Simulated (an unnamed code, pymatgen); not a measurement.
**Powder pattern of CuGe**

```cif
data_sample
_cell_length_a 3.07165
_cell_length_b 3.07165
_cell_length_c 3.07165
_cell_angle_alpha 90.0000
_cell_angle_beta 90.0000
_cell_angle_gamma 90.0000
_space_group_name_H-M_alt 'Pm-3m'
_space_group_IT_number 221
loop_
_space_group_symop_operation_xyz
  'x,y,z'
  '-x,-y,-z'
  '-y,x,z'
  'y,-x,-z'
  '-x,-y,z'
  'x,y,-z'
  'y,-x,z'
  '-y,x,-z'
  'x,-y,-z'
  '-x,y,z'
  '-y,-x,-z'
  'y,x,z'
  '-x,y,-z'
  'x,-y,z'
  'y,x,-z'
  '-y,-x,z'
  'z,x,y'
  '-z,-x,-y'
  'z,-y,x'
  '-z,y,-x'
  'z,-x,-y'
  '-z,x,y'
  'z,y,-x'
  '-z,-y,x'
  '-z,x,-y'
  'z,-x,y'
  '-z,-y,-x'
  'z,y,x'
  '-z,-x,y'
  'z,x,-y'
  '-z,y,x'
  'z,-y,-x'
  'y,z,x'
  '-y,-z,-x'
  'x,z,-y'
  '-x,-z,y'
  '-y,z,-x'
  'y,-z,x'
  '-x,z,y'
  'x,-z,-y'
  '-y,-z,x'
  'y,z,-x'
  '-x,-z,-y'
  'x,z,y'
  'y,-z,-x'
  '-y,z,x'
  'x,-z,y'
  '-x,z,-y'
loop_
_atom_site_label
_atom_site_type_symbol
_atom_site_fract_x
_atom_site_fract_y
_atom_site_fract_z
_atom_site_occupancy
  Ge1 Ge 0.500000 0.500000 0.500000 1
  Cu1 Cu 0.000000 0.000000 0.000000 1
```

A made-up structure: cell and coordinates come from a PBEsol relaxation of a made-up starting structure.

Predict the lines for Co Kα (mean) X-rays, λ = 1.79026 Å, 0° to 90° (lines of intensity 2 or more), with isotropic B of 0.88 Å² (Ge) and 1.19 Å² (Cu).

```tsv
2θ (°)	d (Å)	I	hkl
48.677	2.1720	100.0	110
71.300	1.5358	14.2	200
```

The strongest lines are 110 at 48.68° and 200 at 71.30°. These are simulated lines (pymatgen; kinematic powder X-ray diffraction, neutral independent atoms without anomalous dispersion, Lorentz-polarisation factor of an unpolarised beam without monochromator).

Measured cost of the runs behind these results (CuGe), all on 4 threads of Arm Neoverse V1, shared host:

| program | run | level | atoms | k-mesh | cutoff | wall time |
| --- | --- | --- | --- | --- | --- | --- |
| pymatgen | X-ray powder pattern | – | – | – | – | 1.5 s |
| unnamed code | cell relaxation | PBEsol, spin-polarised | 2 | 8×8×8 | 420 eV | 4.1 s |

[Logs are printed without paths, hosts, clocks, repeated set-up lines and the standing remarks that a program may print on its own settings, such as how far it seeks lower states.]

[A formula made up here can match a known compound.]
